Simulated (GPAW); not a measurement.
# Calculated records

```json
{"subject": "STM contrast on ZrSi2P4 monolayer", "lattice_ang": [[3.6364, -0.0, 0.0], [-1.8182, 3.1492, 0.0], [0.0, 0.0, 27.5558]], "atoms": [["P", 0.0, 0.0, 0.3266], ["Si", 0.3333, 0.6667, 0.362], ["P", 0.3333, 0.6667, 0.4438], ["Zr", 0.0, 0.0, 0.5], ["P", 0.3333, 0.6667, 0.5562], ["Si", 0.3333, 0.6667, 0.638], ["P", 0.0, 1.0, 0.6734]], "method": "GPAW, PAW setups; slab in vacuum (and 1 further level or step)", "program": "GPAW 26.7.0", "settings_of_one_run": "mode pw, cutoff 400 eV, PBE, k mesh (9, 9), fermi-dirac smearing, smearing width 0.05 eV, nbands 200, dipole on, probe 6.8 Å, height 3.5 Å, vac 9 Å, STM (-1.5, 2) V", "cost": "3 runs, 27 min in all on 1 thread of Arm Neoverse V1, shared host (the runs of this entry)", "notes": "The layer’s cell and atoms come from the relaxation; spin-orbit coupling and temperature are left out.", "results": {"work_function_both_faces": "5.58 eV", "dipole_along_the_normal": "-2.6e-4 e Å", "corrugation_at_minus_1p5_v": "0.382 Å", "corrugation_at_2_v": "0.159 Å"}}
```

[Logs are printed without paths, hosts, clocks, repeated set-up lines and the standing remarks that a program may print on its own settings, such as how far it seeks lower states.]

[Hosts, paths, dates, database ids (printed as entryN), source tags and the programs' standing remarks are cut or masked in the printed files.]
